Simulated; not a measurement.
## A bimetallic surface: Au on Al(110), three quarters in the top layer, both faces

How do strain and neighbours shift the levels in Au on Al(110), three quarters in the top layer, both faces? Spin–orbit coupling is left out of the bands throughout.

Calculated with an electronic-structure code; DFT, PBE, plane-wave PAW, default files, scalar-relativistic.

### Step 1. Starting point

The cell holds 6 atoms: 6 Al. Its edges and angles: a = 4.040 Å, b = 2.857 Å, c = 21.142 Å, α = 90.0°, β = 90.0°, γ = 90.0°. It derives from Al. Vacuum lies along c.

### Step 2. The clean face

The clean face is the reference for what the added atoms change.

input.yaml reads:

```yaml
crystal:
  lattice:
    - [4.04, 0.0, 0.0]
    - [0.0, 2.856711396, 0.0]
    - [0.0, 0.0, 21.14177849]
  atoms:
    - { symbol: Al, position: [0.0, 0.0, 0.668902027] }
    - { symbol: Al, position: [0.5, 0.5, 0.601341216] }
    - { symbol: Al, position: [0.0, 0.0, 0.533780405] }
    - { symbol: Al, position: [0.5, 0.5, 0.466219595] }
    - { symbol: Al, position: [0.0, 0.0, 0.398658784] }
    - { symbol: Al, position: [0.5, 0.5, 0.331097973] }
kpoints:
  mp_grid: { grid: [10, 14, 1] }
scf:
  occupations: { method: fermi_dirac, width: 0.05 }
  n_extra_bands: 12
hamiltonian:
  xc: pbe
  pseudopotentials: { kind: paw }
output:
  forces: true
  write_potential: true
  volumetric_format: []
  dos:
    projected: true
    de: 0.05
    e_range: [-30, 12]
    method: { smearing: { sigma: 0.1, scheme: gaussian } }
relax:
  f_tol: 0.03
  max_steps: 50
  constraints: [{ sites: [3] }]
```

The run is started by

```
dft run input.yaml --threads 4 --pin off --max-ram 14336MiB --backend cpu --events-out ev --progress --plain --runs-dir out
```

Numbers of over 12 decimals in the logs are rounded to 6 here.

Output:

```text
Warning: crystal.symmetry: narrowed to the stabiliser of the relax constraints — unitary ops 8 → 4; lowered at sites 2, 3 (the operations that carried what is held of a site onto what its image site leaves free; the constrained walk keeps no symmetry that its constraints do not admit)
scf.n_extra_bands = 12 over 9 filled bands (N_el = 18.0): the run solves 21 bands
Engine: dft, aarch64-unknown-linux-gnu
Pseudopotentials: kind: paw
Pseudopotential: Al, paw, valence charge 3, recommended cutoff 420 eV (normal), Al.paw
Functional definition: PBE
  parameter kappa = 0.804
  parameter beta = 0.066725
  exchange = pbe_x(kappa = kappa, mu = beta*pi^2/3)
  correlation = pbe_c(beta = beta)
Crystal: 6 atoms, lattice volume = 244.000 Å³
Basis set: ecut = 420 eV, 4783 PW (Γ), exchange–correlation on 60×40×288 points (8 copies of the dense FFT grid, shifted against one another)
Bands: 21, of which v1, the nominal top of the filled ones, is band 9 counted from 1 (8 counted from 0)
Symmetry: 4 space group operations
k-points: 48 of 140
Non-local potential: Al, projectors of the file, l = 0: 2, l = 1: 2, l = 2: 1
PAW form: soft (Blöchl's): semilocal exchange-correlation on the pseudo side does not see the compensation charge
PAW one-centre angular grid: Al, 110 points (default); XC on 64 Gauss nodes
Initial density: superposition of atomic densities (neutral atoms: chi_scale 0, normalization atom), corrected by the library's trained network
Initial wavefunctions: pseudopotential atomic-orbital guess
Functional: x = pbe(κ = 0.804, μ = 0.219515), c = pbe(β = 0.066725)
SCF iter   1: F=—  HF=-3223.483540 eV  |F-HF|=—  |Δ(HF+E_count)|=         —  Δρ=1.35e-3  dr2=1.08e-2  ethr=1.77e-3  ⟨swp⟩=8.4  Hψ=7015  notcnv=0  defer=50
preconditioner: auto → LDOS  [metal: Δε(μ)=0.007 eV  Ē_g=7.694 eV  σ=0.050 eV  W_gap=0.03  n_scr=20 (ndim 8)  ℏωp=10.1 eV  f_vac=0.450  D(μ)=4.22/eV (n_scr^D=20)  β→1.0]
SCF iter   2: F=—  HF=-3223.482824 eV  |F-HF|=—  |Δ(HF+E_count)|=   7.16e-4  Δρ=3.82e-4  dr2=5.02e-4  ethr=5.99e-5  ⟨swp⟩=3.1  Hψ=2060  notcnv=0  defer=160
SCF iter   3: F=—  HF=-3223.483058 eV  |F-HF|=—  |Δ(HF+E_count)|=   2.34e-4  Δρ=1.17e-4  dr2=1.12e-4  ethr=2.79e-6  ⟨swp⟩=2.5  Hψ=1449  notcnv=0  defer=160
iter 4 did not close the SCF: its close was put off for the readings that it lacked (scf_convergence_deferred on its scf_iter line)
SCF iter   4: F=-3223.483054 eV  HF=-3223.483056 eV  |F-HF|=1.57e-6  |Δ(HF+E_count)|=   2.82e-6  Δρ=3.84e-5  dr2=8.06e-6  ethr=6.23e-7  ⟨swp⟩=2.4  Hψ=1301  notcnv=0  defer=160
iter 5 did not close the SCF: its close was put off for the readings that it lacked (scf_convergence_deferred on its scf_iter line)
SCF iter   5: F=-3223.483057 eV  HF=-3223.483057 eV  |F-HF|=4.32e-8  |Δ(HF+E_count)|=   1.53e-6  Δρ=6.18e-6  dr2=3.38e-7  ethr=4.48e-8  ⟨swp⟩=2.4  Hψ=1347  notcnv=0  defer=160
SCF iter   6: F=-3223.483057 eV  HF=-3223.483057 eV  |F-HF|=7.53e-9  |Δ(HF+E_count)|=   1.41e-7  Δρ=1.55e-6  dr2=1.02e-8  ethr=1.88e-9  ⟨swp⟩=13.0  Hψ=7235  notcnv=0
SCF 1 converged in 6 iterations: F = -3223.483057 eV  dr2 = 1.02e-8
  greatest PAW one-centre occupation: 0.486 electrons in one spin orbital (limit 2), on the Al atom at site 5 (counted from 0), in its partial waves of l = 0
relax step   1: F+E_penalty+E_count = -3223.48305730 eV  Δ(F+E_penalty+E_count) = +0.000e0 eV  max|allowed force component| = 2.390e-1 eV/Å  Δτ_max = 0.0000 Å  (6 SCF iters, dr2 threshold 2.25e-5 eV, accepted)
Initial density: handed on by an earlier stage of this run
Initial wavefunctions: those handed on with the density
iter 1 solved again at ethr=1.32e-4 eV; its pass at ethr=3.10e-3 eV (dr2=2.38e-2 eV) is discarded
SCF iter   1: F=—  HF=-3223.523236 eV  |F-HF|=—  |Δ(HF+E_count)|=         —  Δρ=1.65e-3  dr2=2.46e-2  ethr=1.32e-4  ⟨swp⟩=2.2  Hψ=5152  notcnv=0  defer=197
preconditioner: auto → LDOS  [metal: Δε(μ)=0.024 eV  Ē_g=7.749 eV  σ=0.050 eV  W_gap=0.12  n_scr=20 (ndim 8)  ℏωp=10.1 eV  f_vac=0.455  D(μ)=3.31/eV (n_scr^D=12)  β→1.0]
SCF iter   2: F=—  HF=-3223.518638 eV  |F-HF|=—  |Δ(HF+E_count)|=   4.60e-3  Δρ=7.96e-4  dr2=3.75e-3  ethr=1.32e-4  ⟨swp⟩=2.3  Hψ=1494  notcnv=0  defer=197
SCF iter   3: F=—  HF=-3223.518516 eV  |F-HF|=—  |Δ(HF+E_count)|=   1.22e-4  Δρ=1.56e-4  dr2=3.49e-4  ethr=2.08e-5  ⟨swp⟩=2.3  Hψ=1340  notcnv=0  defer=197
SCF iter   4: F=—  HF=-3223.518701 eV  |F-HF|=—  |Δ(HF+E_count)|=   1.85e-4  Δρ=3.60e-5  dr2=1.16e-5  ethr=1.94e-6  ⟨swp⟩=2.0  Hψ=1282  notcnv=0  defer=197
SCF iter   5: F=-3223.518702 eV  HF=-3223.518701 eV  |F-HF|=1.25e-7  |Δ(HF+E_count)|=   4.88e-7  Δρ=9.24e-6  dr2=5.27e-7  ethr=1.98e-8  ⟨swp⟩=16.1  Hψ=7517  notcnv=0
SCF 2 converged in 5 iterations: F = -3223.518702 eV  dr2 = 5.27e-7
  greatest PAW one-centre occupation: 0.482 electrons in one spin orbital (limit 2), on the Al atom at site 0 (counted from 0), in its partial waves of l = 0
relax step   2: F+E_penalty+E_count = -3223.51870152 eV  Δ(F+E_penalty+E_count) = -3.564e-2 eV  max|allowed force component| = 9.765e-2 eV/Å  Δτ_max = 0.0912 Å  (5 SCF iters, dr2 threshold 3.57e-6 eV, accepted)
SCF iter   1: F=—  HF=-3223.526056 eV  |F-HF|=—  |Δ(HF+E_count)|=         —  Δρ=1.23e-3  dr2=1.71e-2  ethr=9.20e-4  ⟨swp⟩=4.0  Hψ=3494  notcnv=0  defer=171
preconditioner: auto → LDOS  [metal: Δε(μ)=0.055 eV  Ē_g=7.759 eV  σ=0.050 eV  W_gap=0.26  n_scr=20 (ndim 8)  ℏωp=10.1 eV  f_vac=0.458  D(μ)=3.08/eV (n_scr^D=10)  β→1.0]
SCF iter   2: F=—  HF=-3223.523644 eV  |F-HF|=—  |Δ(HF+E_count)|=   2.41e-3  Δρ=3.78e-4  dr2=1.63e-3  ethr=9.50e-5  ⟨swp⟩=2.3  Hψ=1851  notcnv=0  defer=185
SCF iter   3: F=—  HF=-3223.523632 eV  |F-HF|=—  |Δ(HF+E_count)|=   1.21e-5  Δρ=8.71e-5  dr2=7.89e-5  ethr=9.07e-6  ⟨swp⟩=2.0  Hψ=1211  notcnv=0  defer=185
SCF iter   4: F=—  HF=-3223.523798 eV  |F-HF|=—  |Δ(HF+E_count)|=   1.66e-4  Δρ=3.35e-5  dr2=8.96e-6  ethr=4.38e-7  ⟨swp⟩=2.2  Hψ=1242  notcnv=0  defer=185
SCF iter   5: F=—  HF=-3223.523797 eV  |F-HF|=—  |Δ(HF+E_count)|=   4.18e-7  Δρ=8.60e-6  dr2=7.28e-7  ethr=4.98e-8  ⟨swp⟩=2.1  Hψ=1154  notcnv=0  defer=185
SCF iter   6: F=-3223.523797 eV  HF=-3223.523797 eV  |F-HF|=8.71e-9  |Δ(HF+E_count)|=   1.07e-7  Δρ=1.94e-6  dr2=2.77e-8  ethr=5.56e-10  ⟨swp⟩=14.8  Hψ=6798  notcnv=0
SCF 3 converged in 6 iterations: F = -3223.523797 eV  dr2 = 2.77e-8
  greatest PAW one-centre occupation: 0.480 electrons in one spin orbital (limit 2), on the Al atom at site 5 (counted from 0), in its partial waves of l = 0
relax step   3: F+E_penalty+E_count = -3223.52379732 eV  Δ(F+E_penalty+E_count) = -5.096e-3 eV  max|allowed force component| = 5.042e-2 eV/Å  Δτ_max = 0.0643 Å  (6 SCF iters, accepted)
SCF iter   1: F=—  HF=-3223.524402 eV  |F-HF|=—  |Δ(HF+E_count)|=         —  Δρ=3.33e-4  dr2=1.81e-3  ethr=7.33e-5  ⟨swp⟩=2.4  Hψ=2622  notcnv=0  defer=188
preconditioner: auto → LDOS  [metal: Δε(μ)=0.056 eV  Ē_g=7.746 eV  σ=0.050 eV  W_gap=0.26  n_scr=20 (ndim 8)  ℏωp=10.1 eV  f_vac=0.457  D(μ)=3.14/eV (n_scr^D=10)  β→1.0]
SCF iter   2: F=—  HF=-3223.524225 eV  |F-HF|=—  |Δ(HF+E_count)|=   1.77e-4  Δρ=7.94e-5  dr2=1.12e-4  ethr=1.01e-5  ⟨swp⟩=2.2  Hψ=1707  notcnv=0  defer=188
SCF iter   3: F=—  HF=-3223.524225 eV  |F-HF|=—  |Δ(HF+E_count)|=   1.30e-8  Δρ=2.39e-5  dr2=3.74e-6  ethr=6.22e-7  ⟨swp⟩=1.6  Hψ=1098  notcnv=0  defer=188
SCF iter   4: F=—  HF=-3223.524382 eV  |F-HF|=—  |Δ(HF+E_count)|=   1.57e-4  Δρ=4.38e-6  dr2=7.20e-8  ethr=5.56e-10  ⟨swp⟩=12.9  Hψ=7679  notcnv=0
SCF iter   5: F=-3223.524382 eV  HF=-3223.524382 eV  |F-HF|=2.98e-9  |Δ(HF+E_count)|=   9.26e-8  Δρ=1.16e-6  dr2=6.50e-9  ethr=4.00e-10  ⟨swp⟩=8.1  Hψ=5606  notcnv=0
SCF 4 converged in 5 iterations: F = -3223.524382 eV  dr2 = 6.50e-9
relax step   4: F+E_penalty+E_count = -3223.52438228 eV  Δ(F+E_penalty+E_count) = -5.850e-4 eV  max|allowed force component| = 4.681e-3 eV/Å  Δτ_max = 0.0193 Å  (5 SCF iters, accepted)
NSCF: frozen V_eff on 48 k-points
the band table was solved once a step of the walk had ended and its energy, with any forces and stress, was formed, with the checks that follow a solve (7398 applications of the Hamiltonian). They found nothing against the state; the energy, forces and stress were not computed again (output.eigenvalues in the input reference)
WARN: The output density's exchange-correlation potential varies sharply where the density is thin. Do not read a vacuum level from v_tot or v_xc, or from such a field of the output density. On a cell that repeats whose density bears no net charge and no dipole along the vacuum's axis use v_es (v_loc + v_h of the components); under efield.dipole_correction with no amplitude use v_es + v_field, which holds any externa [...]
SCF converged after 5 iterations
Free energy (F): -3223.524382 eV
Harris-Foulkes:  -3223.524382 eV  (|F-HF|=2.98e-9)
Internal energy: -3223.498207 eV  (E = F + TS)
E sigma→0 (E₀):  -3223.511295 eV
Entropy (-TS):   -0.026175 eV (-4.363 meV/atom)
Fermi energy:    0.982155 eV
--- Per-component energies (eV) ---
  E_band       = -57.948905
  E_kinetic    = 130.877385
  E_local      = -3101.500278  (includes V_loc(G=0)·N_el)
  E_nonlocal   = 63.093594
  E_hartree    = 1520.197566
  E_xc         = -234.809060
  E_vxc        = -168.860710  (∫ρ·V_xc dr)
  E_paw        = -2803.965889  (= ΣΔE_a)
  E_vpaw       = -21.953202  (= ΣTr[D̂ρ^β])
  E_aug_tail   = -0.000013  (compensation charges beyond the density's cutoff)
  E_ewald      = 1202.608487
  E_smearing   = -0.026175  (= −TS)
  E_closure    = 0.000000  (closes the sum)
  Σ components = -3223.524382   (vs F -3223.524382, Δ=0.00e0)
--- Forces (eV/Å), atoms counted from 1 ---
  atom   1  Al     0.00000000     0.00000000     0.00162066
  atom   2  Al     0.00000000     0.00000000    -0.00294108
  atom   3  Al     0.00000000     0.00000000    -0.00287520
  atom   4  Al     0.00000000     0.00000000    -0.00117789
  atom   5  Al     0.00000000     0.00000000     0.00468077
  atom   6  Al     0.00000000     0.00000000     0.00069709
  max |Σ_I F_I| component: 4.35e-6 eV/Å
--- Band table (eV; the first three rows and the last of 48) ---
  k-point 0: bands = [... 5 lower, -1.5816, -0.5371, -0.2306, 0.8335, 1.0033, 1.2660, 3.2076, 3.3005, ... 8 higher]
  k-point 1: bands = [... 5 lower, -1.4954, -0.4527, -0.1427, 0.9126, 1.0888, 1.3502, 3.2811, 3.3726, ... 8 higher]
  k-point 2: bands = [... 5 lower, -1.2395, -0.1995, 0.1140, 1.1262, 1.3379, 1.6026, 3.0461, 3.4722, ... 8 higher]
  k-point 47: bands = [... 5 lower, -2.2200, -1.8702, -1.8701, -0.5343, -0.5342, 0.3881, 0.3882, 2.2990, ... 8 higher]
--- Relaxed structure (4 steps of the walk, 4 accepted, 0 SCFs on fresh bases) ---
  F+E_penalty+E_count = -3223.52438228 eV   max|allowed force component| = 4.681e-3 eV/Å
  atoms:
    - { symbol: Al, position: [0.0, 0.0, 0.662400] }
    - { symbol: Al, position: [0.5, 0.5, 0.602652] }
    - { symbol: Al, position: [0.0, 0.0, 0.529956] }
    - { symbol: Al, position: [0.5, 0.5, 0.466219595] }
    - { symbol: Al, position: [0.0, 0.0, 0.393483] }
    - { symbol: Al, position: [0.5, 0.5, 0.333727] }
```

Run time: 19 s. Hardware: 4 threads of Arm Neoverse V1, shared host; peak memory 0.59 GiB.

Relaxation path:

| step | energy less that of the first step (eV) | largest force component (eV/Å) |
| --- | --- | --- |
| 1 | 0.0000 | 0.2390 |
| 2 | -0.0356 | 0.0977 |
| 3 | -0.0407 | 0.0504 |
| 4 | -0.0413 | 0.0047 |

The atoms that moved most (Å):

| atom | dx | dy | dz | length |
| --- | --- | --- | --- | --- |
| Al1 | 0.000 | 0.000 | -0.137 | 0.137 |
| Al5 | 0.000 | 0.000 | -0.109 | 0.109 |
| Al3 | 0.000 | 0.000 | -0.081 | 0.081 |
| Al6 | 0.000 | 0.000 | 0.056 | 0.056 |
| Al2 | 0.000 | 0.000 | 0.028 | 0.028 |

Final coordinates:

```xyz
6
Lattice="4.0400 0.0000 0.0000 0.0000 2.8567 0.0000 0.0000 0.0000 21.1418" Properties=species:S:1:pos:R:3
Al    0.0000    0.0000   14.0043
Al    2.0200    1.4284   12.7411
Al    0.0000    0.0000   11.2042
Al    2.0200    1.4284    9.8567
Al    0.0000    0.0000    8.3189
Al    2.0200    1.4284    7.0556
```

Numbers from this step:

| Item | Value |
| --- | --- |
| free energy | -3223.5244 eV |
| energy at zero smearing | -3223.5113 eV |
| smearing term TS | 0.02618 eV |
| Fermi energy | 0.9822 eV |
| symmetry operations | 4 |
| zero of energy | Fermi level |
| share of occupied states in no projected shell | 0.0158 of the occupied states in the window |
| DOS at the Fermi level | 3.181 states/eV/cell |
| work function, upper face | 3.897 eV |
| work function, lower face | 3.897 eV |

From the Fermi level. Planar mean, electrostatic potential against z:

| z (Å) | planar mean, electrostatic potential (eV) |
| --- | --- |
| 0.0 | 3.90 |
| 0.5 | 3.90 |
| 1.0 | 3.90 |
| 1.5 | 3.90 |
| 2.0 | 3.90 |
| 2.5 | 3.90 |
| 3.0 | 3.89 |
| 3.5 | 3.89 |
| 4.0 | 3.88 |
| 4.5 | 3.83 |
| 5.0 | 3.69 |
| 5.5 | 3.17 |
| 6.0 | 1.57 |
| 6.5 | -2.20 |
| 7.0 | -3.90 |
| 7.5 | -5.92 |
| 8.0 | -5.41 |
| 8.5 | -4.28 |
| 9.0 | -4.39 |
| 9.5 | -4.32 |
| 10.0 | -4.48 |
| 10.5 | -5.80 |
| 11.0 | -4.61 |
| 11.5 | -4.28 |
| 12.0 | -4.40 |
| 12.5 | -4.29 |
| 13.0 | -5.15 |
| 13.5 | -6.18 |
| 14.0 | -4.07 |
| 14.5 | -2.55 |
| 15.0 | 1.21 |
| 15.5 | 3.06 |
| 16.0 | 3.65 |
| 16.5 | 3.82 |
| 17.0 | 3.88 |
| 17.5 | 3.89 |
| 18.0 | 3.89 |
| 18.5 | 3.90 |
| 19.0 | 3.90 |
| 19.5 | 3.90 |
| 20.0 | 3.90 |
| 20.5 | 3.90 |

The spectra weight each projected shell by its atomic cross section (Dirac–Hartree–Slater) and angular factor, for unpolarised light with the analyser at 60° from the beam. Broadening, on top of any smearing of the DOS itself: a Gaussian of 0.15 eV and a Lorentzian of 0.2 eV plus 0.05 times the binding energy (full widths), Fermi edge at 77 K. Each atom is damped by exp[−depth/(λ cos θ)], θ = 45° from the normal, λ from the universal curve. Curves are cut 10 eV under the photon energy, above any shell that the free atom's threshold puts out of reach, or at the lower edge of the window: 11.2 eV at 21.2 eV, 12.5 eV at 100 eV, 12.5 eV at 1486.7 eV, 12.5 eV at 5950 eV and 12.5 eV at 8047.8 eV. Dipole terms alone, which is rough above 3 keV; no background, satellites or final-state effects.

How the area divides among the shells (%):

| shell | 21.2 eV | 100 eV | 1486.7 eV | 5950 eV | 8047.8 eV |
| --- | --- | --- | --- | --- | --- |
| Al 3s | 55.8 | 40.8 | 82.3 | 94.6 | 95.9 |
| Al 3p | 44.2 | 59.2 | 17.7 | 5.4 | 4.1 |

At the Fermi level the DOS is 3.18 states/eV a cell, and on the broadened curves Al 3p holds 60 % of the total there.

[end of part 1 of 4]

[Logs are printed without paths, hosts, clocks, repeated set-up lines and the standing remarks that a program may print on its own settings, such as how far it seeks lower states.]

[Hosts, paths, dates, database ids (printed as entryN), source tags and the programs' standing remarks are cut or masked in the printed files.]

[Maps of the electrostatic potential energy from the program leave out the sawtooth potential of an applied field or a dipole correction, so their vacuum need not be flat; work functions include it.]
